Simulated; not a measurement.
# SrHfO3 (model cell, started as cubic perovskite with Hf in the octahedra): following an unstable mode, part 2 of 2

Aim: this structure of SrHfO3 (model cell, started as cubic perovskite with Hf in the octahedra) is to be tested for unstable modes, and one is followed downhill.

DFT LDA, scalar-relativistic, plane waves, PAW; PAW set soft_1.

So far. Step 5 (Energy along the mode, all amplitudes (two of the runs …): The lowest of the steps tried is at 0.45 Å, 37.2 meV/atom below the parent; the bottom of the well need not coincide with a step. Step 7 (The new phase in its own primitive cell): The largest force component left is 0.27 meV/Å and the pressure is -0.004 GPa, within the tolerances set. The cell now holds 13.12 Å³/atom. The relaxed cell has a = 5.654, c = 8.207 Å (conventional setting).

The structure was built from a prototype and need not be the compound's stable phase.

## Step 8: Modes of the new phase, k-mesh 6×6×6

A relaxed structure may still be a saddle point, so its zone-centre modes are computed. The response to a homogeneous field gives the Born charges and the dielectric tensor.

Input file input.yaml:

```yaml
crystal:
  lattice:
    - [-2.8268345258, 2.8268345258, 4.1035414716]
    - [2.8268345258, -2.8268345258, 4.1035414716]
    - [2.8268345258, 2.8268345258, -4.1035414716]
  atoms:
    - { symbol: Sr, position: [0.75, 0.25, 0.5] }
    - { symbol: Sr, position: [0.25, 0.75, 0.5] }
    - { symbol: Hf, position: [0.0, 0.0, 0.0] }
    - { symbol: Hf, position: [0.5, 0.5, 0.0] }
    - { symbol: O, position: [0.8097151075, 0.3097151075, 0.119430215] }
    - { symbol: O, position: [0.1902848925, 0.6902848925, 0.880569785] }
    - { symbol: O, position: [0.75, 0.75, 0.0] }
    - { symbol: O, position: [0.25, 0.25, 0.0] }
    - { symbol: O, position: [0.3097151075, 0.1902848925, 0.5] }
    - { symbol: O, position: [0.6902848925, 0.8097151075, 0.5] }
kpoints:
  mp_grid: { grid: [6, 6, 6] }
hamiltonian:
  xc: lda
  pseudopotentials: { kind: paw, paw: { folder: soft_1 }, xc_functional: pbe }
scf:
  occupations: { method: fixed }
output:
  eigenvalues: true
phonons:
  method: dfpt
  dielectric: true
  rigid_motions: translations
```

Launch:

```bash
> dft run input.yaml --threads 8 --pin off --max-ram 16384MiB --backend cpu --events-out ev --progress --plain --runs-dir out
```

Run time: 4.1 min. Hardware: 8 threads of Arm Neoverse V2, shared host; peak memory 3.9 GiB.

This step gave:

```yaml
sum_rule_residual_before_enforcement: 1.44e-4 eV/Å²
miss_of_the_charge_sum_rule: 2.65e-5 e
point_group: 4/mmm
highest_optical_mode_at_the_zone_centre_no_lo_to_term: 837.3 cm⁻¹
lowest_optical_zone_centre_mode: -79.72 cm⁻¹
mean_high_frequency_dielectric_constant: 4.504
largest_born_charge_third_of_the_trace: 5.721 e
top_of_the_zone_centre_spectrum_with_the_field: 837.3 cm⁻¹
```

Without the LO-TO term. Patterns of degenerate modes are one choice out of their space. The modes at Γ (shares of kinetic energy by element, %) (negative means imaginary):

```
mode  frequency (cm⁻¹)  symmetry  Sr %  Hf %  O %
   1             -79.7        Eg    16     0   84
   2             -79.7        Eg    16     0   84
   3               0.0  acoustic    28    57   15
   4               0.0  acoustic    28    57   15
   5               0.0  acoustic    28    57   15
   6             103.2        Eu    59     8   33
   7             103.2        Eu    59     8   33
   8             139.7        Eg    83     0   17
   9             139.7        Eg    83     0   17
  10             146.5       B2g   100     0    0
  11             155.0       A2u    71    26    3
  12             178.7        Eu     8    54   37
  13             178.7        Eu     8    54   37
  14             204.5        Eu     5    38   56
  15             204.5        Eu     5    38   56
  16             222.0       A2u     1    16   84
  17             230.7       A1u     0   100    0
  18             257.4       B1u     0     0  100
  19             270.7        Eu     0    40   60
  20             270.7        Eu     0    40   60
  21             277.7       A1g     0     0  100
  22             386.6        Eg     1     0   99
  23             386.6        Eg     1     0   99
  24             417.4       B2g     0     0  100
  25             545.5        Eu     0     1   98
  26             545.5        Eu     0     1   98
  27             578.0       A2u     0     2   98
  28             618.6       B1g     0     0  100
  29             625.1       A2g     0     0  100
  30             837.3       A2g     0     0  100
```

Displacements in mode 1 (-79.7 cm⁻¹), the largest set to 1:
```
Sr1  0.00 -0.23  0.00
Sr2  0.00  0.23  0.00
Hf3  0.00  0.00  0.00
Hf4  0.00  0.00  0.00
O5   0.00  0.00  0.56
O6   0.00  0.00 -0.56
O7   0.00 -1.00  0.00
O8   0.00  1.00  0.00
O9   0.00  0.00 -0.56
O10  0.00  0.00  0.56
```

Displacements in mode 16 (222.0 cm⁻¹), the largest set to 1:
```
Sr1  0.00  0.00 -0.05
Sr2  0.00  0.00 -0.05
Hf3  0.00  0.00 -0.19
Hf4  0.00  0.00 -0.19
O5   0.00  0.00  1.00
O6   0.00  0.00  1.00
O7   0.00  0.00  0.40
O8   0.00  0.00  0.40
O9   0.00  0.00  1.00
O10  0.00  0.00  1.00
```

Optical modes at the zone centre, without and with the macroscopic field of the longitudinal modes; each column is sorted by frequency, so a row need not hold one and the same mode. Modes with and without the field, by row:

```
rank among optical modes  no field (cm⁻¹)  q along (1, 0, 0) (cm⁻¹)  q along (0, 0, 1) (cm⁻¹)
                       1            -79.7                     -79.7                     -79.7
                       2            -79.7                     -79.7                     -79.7
                       3            103.2                     103.2                     103.2
                       4            103.2                     132.7                     103.2
                       5            139.7                     139.7                     139.7
                       6            139.7                     139.7                     139.7
                       7            146.5                     146.5                     146.5
                       8              155                       155                     157.8
                       9            178.7                     178.7                     178.7
                      10            178.7                     204.5                     178.7
                      11            204.5                     204.5                     204.5
                      12            204.5                       222                     204.5
                      13              222                     229.1                     230.7
                      14            230.7                     230.7                     257.4
                      15            257.4                     257.4                     270.7
                      16            270.7                     270.7                     270.7
                      17            270.7                     277.7                     277.7
                      18            277.7                     386.6                     386.6
                      19            386.6                     386.6                     386.6
                      20            386.6                     387.1                       404
                      21            417.4                     417.4                     417.4
                      22            545.5                     545.5                     545.5
                      23            545.5                       578                     545.5
                      24              578                     618.6                     618.6
                      25            618.6                     625.1                     625.1
                      26            625.1                     716.2                     745.6
                      27            837.3                     837.3                     837.3
```

Born charge (rows field, columns displacement) (e), principal values of the symmetric part by kind of site:

```
atom  atoms with these values    low  middle   high   mean
 Sr1                        2   2.41    2.41   2.76   2.53
 Hf3                        2   5.70    5.70   5.77   5.72
  O5                        4  -4.43   -1.98  -1.86  -2.75
  O7                        2  -4.57   -1.82  -1.82  -2.74
```

In full for O5:

```
-3.14  1.28  0.00
 1.28 -3.14  0.00
 0.00  0.00 -1.98
```

High-frequency dielectric tensor:

```
4.45 0.00 0.00
0.00 4.45 0.00
0.00 0.00 4.61
```

Transverse modes; imaginary modes are left out. Lines of the infrared spectrum (strongest = 100):

```
position (cm⁻¹)  label  relative intensity
            103     Eu                  42
            140     Eg                 0.0
            146    B2g                 0.0
            155    A2u                 3.3
            179     Eu                  56
            204     Eu                 0.1
            222    A2u                  79
            231    A1u                 0.0
            257    B1u                 0.0
            271     Eu                  53
            278    A1g                 0.0
            387     Eg                 0.0
            417    B2g                 0.0
            546     Eu                 100
            578    A2u                  54
            619    B1g                 0.0
            625    A2g                 0.0
            837    A2g                 0.0
```

Before it was imposed, the acoustic sum rule was missed by 1.4e-4 eV/Å² and the charge sum rule by 2.7e-5 e. Small misses are needed for a sound result but don't prove that mesh and cutoff are converged. The lowest optical mode is imaginary, 79.7i cm⁻¹, so the energy falls along it.

## Step 9: Outcome

| Quantity | Value |
| --- | --- |
| unstable mode of the parent | q = (-0.5, -0.5, -0.5), 187i cm⁻¹ |
| depth at the lowest point sampled | 37.2 meV/atom |
| largest atomic shift at that point | 0.45 Å |
| space group reached (within 0.01 Å) | I4/mcm |
| energy gained over the parent (first relaxation, on the mesh of the frozen mode) | 45.6 meV/atom |
| volume per atom, phase reached | 13.1 Å³ |
| gap on the k-mesh, phase reached | 4.06 eV |
| lowest optical zone-centre mode, phase reached | -79.7 cm⁻¹ |
| highest optical mode at the zone centre (no LO-TO term), phase reached | 837 cm⁻¹ |

Along this mode the structure falls into I4/mcm, 45.6 meV/atom below the parent. At the parent's cell the well is 37.23 meV/atom deep on the steps tried, with its lowest point at a shift of 0.45 Å. Relaxing atoms and cell changes the gain by +8.38 meV/atom against the lowest step (energies at zero smearing). The new phase still has an imaginary mode at the zone centre of its cell, so it is a saddle point on the way to a lower structure. Of the 4 patterns followed to their end from this parent, this one ends 4.29 meV/atom above the lowest, Imma. Each path keeps the symmetry of its pattern, so a lower phase may lie along a pattern not tried. Spin-orbit coupling is left out, which can matter for the heavy elements here. The PAW files were made for PBE and serve the other functionals too. The starting cell was built on a prototype and not taken from a measurement, so the phase need not exist.

[Logs are printed without paths, hosts, clocks, repeated set-up lines and the standing remarks that a program may print on its own settings, such as how far it seeks lower states.]

[Hosts, paths, dates, database ids (printed as entryN), source tags and the programs' standing remarks are cut or masked in the printed files.]
